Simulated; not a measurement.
# Simulated STM of Cr monolayer on Ni(111), started antiferromagnetic, part 2 of 3

What would an STM show on Cr monolayer on Ni(111), started antiferromagnetic at several biases?

Plane-wave DFT, PBE, built-in PAW (the session's first sound run).

So far, work function, upper face (eV): step 2 (relaxation) 5.35.

## Step 3: Band densities for the images

This step: plane-wave DFT, PBE, built-in PAW; Tersoff-Hamann images.

In the Tersoff-Hamann model the current follows the density of the states between the Fermi level and the bias, at the tip's place. That density is a faint tail, so the mesh is dense, empty bands are added and converged tightly, and narrow windows give the spectrum.

Contents of input.yaml:

```yaml
crystal:
  lattice:
    - [4.9780317395, 0.0, 0.0]
    - [1.2445079349, 2.1555509736, 0.0]
    - [0.0, 0.0, 25.1290917902]
  atoms:
    - { symbol: Ni, position: [0.33333333, 0.66666667, 0.3382533707], spin: 0.7 }
    - { symbol: Ni, position: [0.83333333, 0.66666667, 0.3382533707], spin: 0.7 }
    - { symbol: Ni, position: [0.0, 0.0, 0.4191266853], spin: 0.7 }
    - { symbol: Ni, position: [0.5, 0.0, 0.4191266853], spin: 0.7 }
    - { symbol: Ni, position: [0.1662243006, 0.3340809429, 0.4999353096], spin: 0.7 }
    - { symbol: Ni, position: [0.6662219931, 0.3340717195, 0.4997812638], spin: 0.7 }
    - { symbol: Ni, position: [0.3331120686, 0.6672621946, 0.5824796715], spin: 0.7 }
    - { symbol: Ni, position: [0.8336991735, 0.6666527212, 0.5822780982], spin: 0.7 }
    - { symbol: Cr, position: [-0.0020384628, 0.0023881388, 0.6626273939], spin: 3.0 }
    - { symbol: Cr, position: [0.4979458273, 0.0024854023, 0.6629722837], spin: -3.0 }
magnetization:
  spin_polarized: true
kpoints:
  mp_grid: { grid: [18, 30, 1] }
hamiltonian:
  xc: pbe
scf:
  occupations: { method: fermi_dirac, width: 0.05 }
  convergence: { dr2_threshold: 1.0e-09 }
  n_extra_bands: 22
efield:
  axis: 3
  dipole_correction: true
  ramp_position: 0.97
  ramp_width: 0.06
output:
  band_densities:
    - { e_range: [-0.2, 0] }
    - { e_range: [-0.7, 0] }
    - { e_range: [-1.5, 0] }
    - { e_range: [0, 0.2] }
    - { e_range: [0, 0.7] }
    - { e_range: [0, 1.5] }
    - { e_range: [-2.0, -1.8] }
    - { e_range: [-1.8, -1.6] }
    - { e_range: [-1.6, -1.4] }
    - { e_range: [-1.4, -1.2] }
    - { e_range: [-1.2, -1.0] }
    - { e_range: [-1.0, -0.8] }
    - { e_range: [-0.8, -0.6] }
    - { e_range: [-0.6, -0.4] }
    - { e_range: [-0.4, -0.2] }
    - { e_range: [0.2, 0.4] }
    - { e_range: [0.4, 0.6] }
    - { e_range: [0.6, 0.8] }
    - { e_range: [0.8, 1.0] }
    - { e_range: [1.0, 1.2] }
    - { e_range: [1.2, 1.4] }
    - { e_range: [1.4, 1.6] }
    - { e_range: [1.6, 1.8] }
    - { e_range: [1.8, 2.0] }
  band_residual_tolerance: 0.0001
  dos: { projected: true, e_range: [-5, 4] }
  write_potential: true
  write_density: true
  volumetric_format: npy
```

On the command line:

```bash
dft run input.yaml --threads 8 --pin off --max-ram 12288MiB --backend cpu --events-out ev --progress --plain --runs-dir out
```

Numbers of over 12 decimals in the logs are rounded to 6 here.

The log of the run:

```text
Warning: the band count 108 (scf.n_extra_bands) hosts the net moment |M| = 5.6000 μB (N_el = 172) but caps the reachable moment at 2·n_bands − N_el = 44.0000 μB, below the 111 bands that the automatic rule leaves for it — a moment growing past the seed, or the majority channel's smearing tail, pins there with fewer empty majority states than that count leaves; raise or omit scf.n_extra_bands unless the cap is intended
[...]
Crystal: 10 atoms, lattice volume = 269.645 Å³
Basis set: ecut = 420 eV, 5193 PW (Γ)
Bands: 108, of which v1, the nominal top of the filled ones, is band 86 counted from 1 (85 counted from 0)
Symmetry: 1 space group operations
k-points: 272 of 540 (time reversal used)
[...]
Starting moments: Σ|m| = 11.6 μB on 10 of 10 sites
[...]
SCF iter   1: F=—  HF=-53463.336061 eV  |F-HF|=—  |Δ(HF+E_count)|=         —  Δρ=4.05e-2 (↑3.55e-2 ↓4.05e-2)  dr2=3.25e1  dr2_m=7.80e-1  M=5.376 μB ∫|m|=10.178 μB  β_m=1.00  ethr=3.10e-3  p=0.000 e·Å  D=3.67e-10 V/Å  ΔV_dip=-0.00 eV  dr2_dipole=5.27e0  V_vac-E_F(+/−)=7.06/7.06 eV  ⟨swp⟩=8.0  Hψ=272679  notcnv=0  defer=2336
[...]
SCF iter  28: F=-53469.542181 eV  HF=-53469.542181 eV  |F-HF|=1.01e-9  |Δ(HF+E_count)|=  1.96e-10  Δρ=3.26e-7 (↑7.51e-8 ↓3.26e-7)  dr2=9.72e-10  dr2_m=4.96e-11  M=3.665 μB ∫|m|=7.392 μB  ethr=1.00e-12  p=-0.018 e·Å  D=-1.22e-2 V/Å  ΔV_dip=0.31 eV  dr2_dipole=2.49e-10  V_vac-E_F(+/−)=5.37/5.06 eV  ⟨swp⟩=14.5  Hψ=236652  notcnv=0
SCF 1 converged in 28 iterations: F = -53469.542181 eV  dr2 = 9.72e-10
[...]
Starting moments: Σ|m| = 26 μB on 10 of 10 sites
SCF iter   1: F=—  HF=-53476.021962 eV  |F-HF|=—  |Δ(HF+E_count)|=         —  Δρ=2.48e-1 (↑1.50e-1 ↓2.48e-1)  dr2=8.83e2  dr2_m=7.32e1  M=2.332 μB ∫|m|=5.454 μB  β_m=0.30  ethr=3.10e-3  p=0.000 e·Å  D=3.67e-10 V/Å  ΔV_dip=-0.00 eV  dr2_dipole=3.15e2  V_vac-E_F(+/−)=8.31/8.31 eV  ⟨swp⟩=9.2  Hψ=287631  notcnv=0  defer=762
efield: sawtooth ramp at fractional position 0.9700 (kept from the solve that this one continues, or follows in the run), width 0.0600; the density the first Hamiltonian is built on has a dipole p = 0.000 e·Å; the dipole correction subtracts the counter field D = 3.67e-10 V/Å, which shifts the + side's vacuum level by -0.00 eV against the − side's; the planar-averaged density in the ramp window peaks in size at 2.2e-6 e/Å³
[...]
SCF iter   2: F=—  HF=-53471.845693 eV  |F-HF|=—  |Δ(HF+E_count)|=    4.18e0  Δρ=1.53e-1 (↑8.98e-2 ↓1.53e-1)  dr2=4.41e2  dr2_m=2.71e1  M=3.286 μB ∫|m|=7.131 μB  β_m=0.30  ethr=3.10e-3  p=-0.001 e·Å  D=-4.14e-4 V/Å  ΔV_dip=0.01 eV  dr2_dipole=1.72e2  V_vac-E_F(+/−)=6.54/6.53 eV  ⟨swp⟩=3.0  Hψ=120152  notcnv=0  defer=5520  κ⁻¹=1.0e0(r=1)
[...]
SCF iter   8: F=—  HF=-53469.336567 eV  |F-HF|=—  |Δ(HF+E_count)|=   7.62e-2  Δρ=1.51e-2 (↑1.51e-2 ↓1.36e-2)  dr2=1.12e-1  dr2_m=4.89e-1  M=4.715 μB ∫|m|=10.269 μB  β_m=1.20  ethr=5.55e-5  p=-0.004 e·Å  D=-2.96e-3 V/Å  ΔV_dip=0.07 eV  dr2_dipole=1.95e-2  V_vac-E_F(+/−)=5.16/5.09 eV  ⟨swp⟩=2.3  Hψ=87906  notcnv=0  defer=4765
[...]
spin-set hold released at iteration 8 (site moments contracting): the magnetisation degrees of freedom join the quasi-Newton model from the next iteration; the mixer history was flushed
SCF iter   9: F=—  HF=-53469.306133 eV  |F-HF|=—  |Δ(HF+E_count)|=   3.04e-2  Δρ=3.89e-3 (↑3.10e-3 ↓3.89e-3)  dr2=1.62e-1  dr2_m=7.62e-3  M=4.472 μB ∫|m|=9.971 μB  β_m=0.34  ethr=5.55e-5  p=-0.005 e·Å  D=-3.12e-3 V/Å  ΔV_dip=0.08 eV  dr2_dipole=7.64e-3  V_vac-E_F(+/−)=5.18/5.10 eV  ⟨swp⟩=2.0  Hψ=108795  notcnv=0  defer=4769
[...]
SCF iter  49: F=-53469.542181 eV  HF=-53469.542181 eV  |F-HF|=2.18e-11  |Δ(HF+E_count)|=  2.18e-11  Δρ=2.29e-7 (↑2.19e-7 ↓2.29e-7)  dr2=3.65e-10  dr2_m=2.90e-11  M=3.665 μB ∫|m|=7.392 μB  ethr=1.00e-12  p=-0.018 e·Å  D=-1.22e-2 V/Å  ΔV_dip=0.31 eV  dr2_dipole=9.86e-12  V_vac-E_F(+/−)=5.37/5.06 eV  ⟨swp⟩=3.0  Hψ=126883  notcnv=0
SCF 2 converged in 49 iterations: F = -53469.542181 eV  dr2 = 3.65e-10
solved again in the potential of the output density, not every published eigenvalue holds within its bar: in spin ↑, 7755 eigenvalues moved, the lowest at band 3; the one that moved furthest (k=15, band 4), published at -98.887 eV, moved by 0.00029 eV, against a bar of 0.00014 eV; in spin ↓, 8158 eigenvalues moved, the lowest at band 0; the one that moved furthest (k=15, band 7), published at -97.991 eV, moved by 0.0 [...]
WARN: The input density's exchange-correlation potential varies sharply where the density is thin. Do not read a vacuum level from v_tot or v_xc, or from such a field of the output density. On a cell that repeats whose density bears no net charge and no dipole along the vacuum's axis use v_es (v_loc + v_h of the components); under efield.dipole_correction with no amplitude use v_es + v_field, which holds any external [...]
NSCF: frozen V_eff on 2 k-points
[...]
SCF converged after 28 iterations
Magnetization: 3.6651 μB (87.8325 up, 84.1675 down)
Absolute magnetization: 7.4203 μB (∫|ρ↑−ρ↓|, with the PAW one-centre terms)
[...]
Per-site moments (μB) at R_I (Å): [(0.735243, 1.026719), (0.721403, 1.026719), (0.724628, 1.025326), (0.716242, 1.024489), (0.562212, 1.025788), (0.519774, 1.024489), (0.020382, 1.022468), (0.095500, 1.021056), (1.212064, 1.021056), (-1.363502, 1.022531)]
Free energy (F): -53469.542181 eV
[...]
Internal energy: -53469.405651 eV  (E = F + TS)
E sigma→0 (E₀):  -53469.473916 eV
Entropy (-TS):   -0.136530 eV (-13.653 meV/atom)
Fermi energy:    4.527130 eV
Dipole field:    D = -0.012138 V/Å  (p = -0.018087 e·Å, saw-weighted, corrected)
Work function:   Φ+ = 5.3678 eV   Φ− = 5.0628 eV
[...]
--- Band table (eV; the first three rows and the last of 544) ---
  k-point 0 ↑: bands = [... 82 lower, 3.9074, 3.9223, 4.0846, 4.1223, 4.1277, 4.3583, 4.4235, 4.5841, ... 18 higher]
  k-point 1 ↑: bands = [... 82 lower, 3.8883, 3.9326, 4.0620, 4.1046, 4.1895, 4.2972, 4.4072, 4.5971, ... 18 higher]
  k-point 2 ↑: bands = [... 82 lower, 3.8928, 3.9086, 4.0066, 4.0483, 4.1820, 4.2122, 4.3889, 4.6558, ... 18 higher]
  k-point 271 ↓: bands = [... 82 lower, 4.6040, 4.7141, 4.7632, 4.8169, 4.8743, 5.0674, 5.5299, 5.7405, ... 18 higher]
--- Band densities, each state counted as filled ---
  window                                       electrons  max residual (eV)  cut levels
  e_range: [-0.2, 0]                 0.581481 + 2.444444             3.1e-6           0
  e_range: [-0.7, 0]                 6.144444 + 8.746296             3.1e-6           0
  e_range: [-1.5, 0]               16.877778 + 17.814815             3.1e-6           0
  e_range: [0, 0.2]                  0.781481 + 2.651852             1.2e-5           0
  e_range: [0, 0.7]                  2.612963 + 5.766667             4.5e-5           0
  e_range: [0, 1.5]                  5.438889 + 8.981481             4.9e-5           0
  e_range: [-2, -1.8]                2.175926 + 2.159259             2.8e-6           0
  e_range: [-1.8, -1.6]              2.407407 + 2.848148             2.8e-6           0
  e_range: [-1.6, -1.4]              1.811111 + 3.172222             2.8e-6           0
  e_range: [-1.4, -1.2]              2.748148 + 2.231481             2.8e-6           0
  e_range: [-1.2, -1]                2.948148 + 2.583333             2.7e-6           0
  e_range: [-1, -0.8]                2.633333 + 1.807407             2.8e-6           0
  e_range: [-0.8, -0.6]              3.488889 + 2.787037             2.8e-6           0
  e_range: [-0.6, -0.4]              2.507407 + 2.327778             2.8e-6           0
  e_range: [-0.4, -0.2]              1.025926 + 2.305556             2.8e-6           0
  e_range: [0.2, 0.4]                0.864815 + 1.888889             1.3e-5           0
  e_range: [0.4, 0.6]                0.646296 + 0.905556             4.5e-5           0
  e_range: [0.6, 0.8]                0.675926 + 0.792593             4.6e-5           0
  e_range: [0.8, 1]                  0.812963 + 0.859259             4.9e-5           0
  e_range: [1, 1.2]                  0.655556 + 0.683333             3.4e-5           0
  e_range: [1.2, 1.4]                0.664815 + 0.837037             3.5e-5           0
  e_range: [1.4, 1.6]                0.662963 + 0.668519             4.8e-5           0
  e_range: [1.6, 1.8]                0.698148 + 0.657407             4.9e-5           0
  e_range: [1.8, 2]                  0.522222 + 0.475926             3.6e-5           0
```

Run time: 50 min. Hardware: 8 threads of Arm Neoverse N1, shared host; peak memory 9.3 GiB; 6.5 h of CPU time.

Reading the cycles: dr2 is the Hartree energy of the density residual (eV), the measure of convergence; HF is the Harris–Foulkes estimate of the energy, which meets the free energy F at convergence.

This step gave:

```yaml
energy_at_zero_smearing: -53469.4739 eV
total_moment: 3.665 μB
work_function_upper_face: 5.368 eV
work_function_lower_face: 5.063 eV
dipole_along_the_normal: -0.01809 e·Å
decay_constant_at_minus_0p2_v: 1.223 Å⁻¹
decay_constant_at_minus_0p7_v: 1.228 Å⁻¹
decay_constant_at_minus_1p5_v: 1.250 Å⁻¹
decay_constant_at_plus_0p2_v: 1.260 Å⁻¹
decay_constant_at_plus_0p7_v: 1.244 Å⁻¹
decay_constant_at_plus_1p5_v: 1.183 Å⁻¹
step_between_the_vacuum_levels: 0.3050 eV
```

Tip height over the top atom over a1 and a2. Constant current at the density 5.975e-05 e/Å^3, sample bias +0.2 V, tip polarisation 0.4 along the up spin.

Ten even steps from '_' (2.968 Å) to '@' (3.045 Å):
```
@@@@##++==::::::::::--------==**##@@
%%%%##**==--::::::----::::::--==**##
##%%##**++--::::::------::::::--==**
**####**++----::::------::::..::--==
==++**++++==--::::--------::......::
::====++==----::------==--::....__..
..::--====----::----======--::..____
__..::::----::::----========--::____
____....::::::::----==++++++==--..__
________..::::::----==++****++==--..
..______....::::::--==++********==--
::..______....::::--==++**######**==
==::..____....::::--==++**##%%%%##**
**==::..__....::::--====**##%%@@%%##
##++--........::::----==++##%%@@@@@@
%%##==--......::::----==++**##@@@@@@
@@%%**==::....::::::----==++**%%@@@@
@@%%##++--::::::::::------==++##%%@@
```
Columns: a1 from 0 to 0.944; rows upwards: a2 from 0 to 0.944.

Tip height over the top atom over a1 and a2. Constant current at the density 1.341e-06 e/Å^3, sample bias +0.2 V, tip polarisation 0.4 along the up spin.

Values in Å, 12 rows by 16 columns, each cell a mean:
```
4.503 4.502 4.500 4.499 4.498 4.498 4.499 4.500 4.501 4.502 4.502 4.502 4.501 4.502 4.502 4.502
4.501 4.501 4.501 4.500 4.500 4.500 4.500 4.502 4.503 4.503 4.502 4.501 4.500 4.499 4.499 4.500
4.496 4.498 4.499 4.500 4.501 4.501 4.502 4.503 4.504 4.504 4.503 4.500 4.498 4.496 4.495 4.495
4.493 4.494 4.497 4.498 4.500 4.501 4.503 4.504 4.505 4.505 4.504 4.502 4.499 4.495 4.493 4.492
4.489 4.491 4.493 4.496 4.498 4.501 4.503 4.505 4.506 4.507 4.507 4.504 4.500 4.496 4.492 4.490
4.488 4.488 4.490 4.493 4.496 4.499 4.502 4.505 4.507 4.508 4.508 4.507 4.503 4.499 4.494 4.490
4.488 4.487 4.488 4.490 4.494 4.498 4.501 4.504 4.507 4.508 4.509 4.509 4.507 4.503 4.498 4.492
4.491 4.488 4.487 4.489 4.492 4.496 4.500 4.503 4.506 4.508 4.510 4.510 4.509 4.505 4.501 4.496
4.495 4.491 4.489 4.489 4.491 4.494 4.498 4.501 4.505 4.507 4.509 4.510 4.510 4.508 4.504 4.500
4.499 4.495 4.492 4.491 4.491 4.494 4.497 4.500 4.504 4.506 4.508 4.509 4.510 4.509 4.507 4.504
4.502 4.499 4.496 4.494 4.493 4.495 4.497 4.499 4.502 4.504 4.506 4.507 4.508 4.508 4.507 4.505
4.503 4.501 4.499 4.496 4.495 4.496 4.498 4.499 4.501 4.503 4.504 4.504 4.505 4.506 4.506 4.505
```
Columns: a1 from 0 to 0.944; rows upwards: a2 from 0 to 0.944.

Tip height over the top atom over a1 and a2. Constant current at the density 6.086e-04 e/Å^3, sample bias +1.5 V, tip polarisation 0.4 along the up spin.

Ten even steps from '_' (2.93 Å) to '@' (3.06 Å):
```
++++======++**%%@@@@@@%%**++========
==========++**%%@@@@@@%%**++==----==
==========++**##%%@@@@%%**++--::::--
--========++**##%%@@@@%%**++--::::::
::----====++**##%%%%%%%%**++--::....
..::----==++**##%%%%%%%%**++--....__
__..::--==++**####%%%%##**++--::____
____..::==++**####%%%%##**++==::..__
____..::--++**####%%%%##**++==::..__
______::--++**##%%%%####**++==--::__
______..--++**##%%%%%%##**++++==::..
..____..--++**%%%%%%%%##**++++==--::
::......--++##%%%%%%%%##****++++==--
--::..::--++##%%@@@@%%##**++++++====
==--::::--++##%%@@@@%%##**++++++++==
====--::--++##%%@@@@@@%%**++++++++++
++==------++##%%@@@@@@%%**++++++++++
++====--==++**%%@@@@@@%%**++======++
```
Columns: a1 from 0 to 0.944; rows upwards: a2 from 0 to 0.944.

Tip height over the top atom over a1 and a2. Constant current at the density 2.936e-05 e/Å^3, sample bias -1.5 V, tip polarisation 0.4 along the up spin.

Values in Å, 12 rows by 16 columns, each cell a mean:
```
4.520 4.518 4.514 4.508 4.500 4.492 4.484 4.478 4.476 4.478 4.484 4.492 4.500 4.509 4.515 4.519
4.520 4.518 4.514 4.508 4.500 4.492 4.484 4.479 4.476 4.478 4.483 4.492 4.500 4.509 4.515 4.519
4.521 4.519 4.514 4.508 4.500 4.492 4.485 4.479 4.477 4.479 4.484 4.492 4.500 4.509 4.516 4.520
4.521 4.519 4.514 4.508 4.500 4.492 4.485 4.480 4.477 4.479 4.484 4.492 4.500 4.509 4.516 4.520
4.522 4.519 4.515 4.508 4.500 4.492 4.485 4.480 4.478 4.480 4.485 4.492 4.500 4.509 4.516 4.520
4.522 4.520 4.515 4.508 4.500 4.492 4.485 4.480 4.478 4.480 4.485 4.492 4.500 4.509 4.516 4.521
4.522 4.520 4.515 4.508 4.500 4.492 4.484 4.479 4.478 4.480 4.485 4.493 4.501 4.509 4.515 4.520
4.521 4.520 4.515 4.508 4.500 4.491 4.484 4.479 4.478 4.480 4.485 4.493 4.501 4.509 4.515 4.520
4.521 4.519 4.515 4.508 4.500 4.491 4.483 4.478 4.477 4.480 4.485 4.493 4.501 4.509 4.515 4.519
4.520 4.519 4.515 4.508 4.500 4.491 4.483 4.478 4.477 4.479 4.485 4.493 4.501 4.509 4.515 4.519
4.520 4.518 4.514 4.508 4.500 4.491 4.483 4.478 4.476 4.479 4.484 4.493 4.501 4.509 4.515 4.519
4.520 4.518 4.514 4.508 4.500 4.492 4.484 4.478 4.475 4.478 4.484 4.492 4.501 4.509 4.515 4.519
```
Columns: a1 from 0 to 0.944; rows upwards: a2 from 0 to 0.944.

Density over a1 and a2. Constant height 4.5 Å over the top atom, sample bias -0.7 V.

Ten even steps from '0' (2.55 × 1e-5 e/Å³) to '9' (2.59 × 1e-5 e/Å³):
```
789987531000123466
788987532000123567
889987542100123567
889887642100124567
899987642100124567
899987643110123578
999987643211123578
999987643211123578
999987543211123568
999987543211123568
999987543211123568
999987542211123467
899987532111123467
899987532111123457
899987531111123456
799987531001123456
789987531000123456
789987531000123456
```
Columns: a1 from 0 to 0.944; rows upwards: a2 from 0 to 0.944.

The local density of states 4 A over the top atom by energy, zero at the Fermi level; values in e/(Å³ eV):

```csv
energy (eV),mean over the cell,over the first top atom,over the second top atom,over Cr (atom 9),over Ni (atom 7)
-1.90,5.2e-6,4.9e-6,5.2e-6,4.9e-6,5.1e-6
-1.70,9.1e-6,8.2e-6,9.2e-6,8.2e-6,9.6e-6
-1.50,8.1e-6,7.9e-6,7.4e-6,7.9e-6,8.4e-6
-1.30,8.8e-6,8.1e-6,8.5e-6,8.1e-6,9.5e-6
-1.10,1.3e-5,1.2e-5,1.3e-5,1.2e-5,1.3e-5
-0.90,2.2e-5,2.1e-5,2.1e-5,2.1e-5,2.1e-5
-0.70,8.2e-5,7.8e-5,8.5e-5,7.8e-5,8.4e-5
-0.50,2.2e-4,2.3e-4,2.2e-4,2.3e-4,2.3e-4
-0.30,1.3e-4,1.3e-4,1.2e-4,1.3e-4,1.2e-4
-0.10,3.9e-5,3.9e-5,3.9e-5,3.9e-5,3.8e-5
0.10,2.6e-5,2.4e-5,2.7e-5,2.4e-5,2.5e-5
0.30,3.8e-5,3.8e-5,4.0e-5,3.8e-5,3.8e-5
0.50,3.1e-5,3.3e-5,3.1e-5,3.3e-5,3.0e-5
0.70,3.4e-5,3.3e-5,3.6e-5,3.3e-5,3.4e-5
0.90,6.6e-5,6.8e-5,6.5e-5,6.8e-5,6.4e-5
1.10,3.9e-5,4.1e-5,3.8e-5,4.1e-5,3.8e-5
1.30,3.5e-5,3.4e-5,3.8e-5,3.4e-5,3.6e-5
1.50,3.0e-5,2.9e-5,3.3e-5,2.9e-5,3.2e-5
1.70,4.5e-5,4.6e-5,4.5e-5,4.6e-5,4.4e-5
1.90,5.4e-5,5.3e-5,5.6e-5,5.3e-5,5.5e-5
```

Table of spin polarisation of the vacuum states at 4 A by energy, zero at the Fermi level:

```csv
energy (eV),mean over the cell,over the first top atom,over the second top atom,over Cr (atom 9),over Ni (atom 7)
-1.90,0.245,0.195,0.290,0.195,0.305
-1.70,-0.00570,-0.141,0.108,-0.141,0.0499
-1.50,-0.175,-0.270,-0.0714,-0.270,-0.193
-1.30,0.0114,0.127,-0.0909,0.127,-0.125
-1.10,-0.107,0.0688,-0.284,0.0688,-0.195
-0.90,-0.143,-0.0152,-0.293,-0.0152,-0.119
-0.70,-0.150,-0.0668,-0.232,-0.0668,-0.178
-0.50,0.0271,0.210,-0.163,0.210,-0.0776
-0.30,0.184,0.345,0.0195,0.345,0.104
-0.10,-0.335,-0.170,-0.496,-0.170,-0.378
0.10,-0.152,0.0287,-0.311,0.0287,-0.134
0.30,0.238,0.312,0.160,0.312,0.263
0.50,-0.0425,-0.0426,-0.0499,-0.0426,0.0183
0.70,-0.0640,-0.123,-0.00810,-0.123,-0.124
0.90,0.107,-0.0415,0.258,-0.0415,0.151
1.10,0.00382,-0.297,0.318,-0.297,0.279
1.30,0.0169,-0.485,0.470,-0.485,0.243
1.50,0.115,-0.411,0.579,-0.411,0.430
1.70,-0.0820,-0.495,0.345,-0.495,0.198
1.90,0.0761,-0.190,0.331,-0.190,0.259
```

[end of part 2 of 3]

[Logs are printed without paths, hosts, clocks, repeated set-up lines and the standing remarks that a program may print on its own settings, such as how far it seeks lower states.]

[Hosts, paths, dates, database ids (printed as entryN), source tags and the programs' standing remarks are cut or masked in the printed files.]
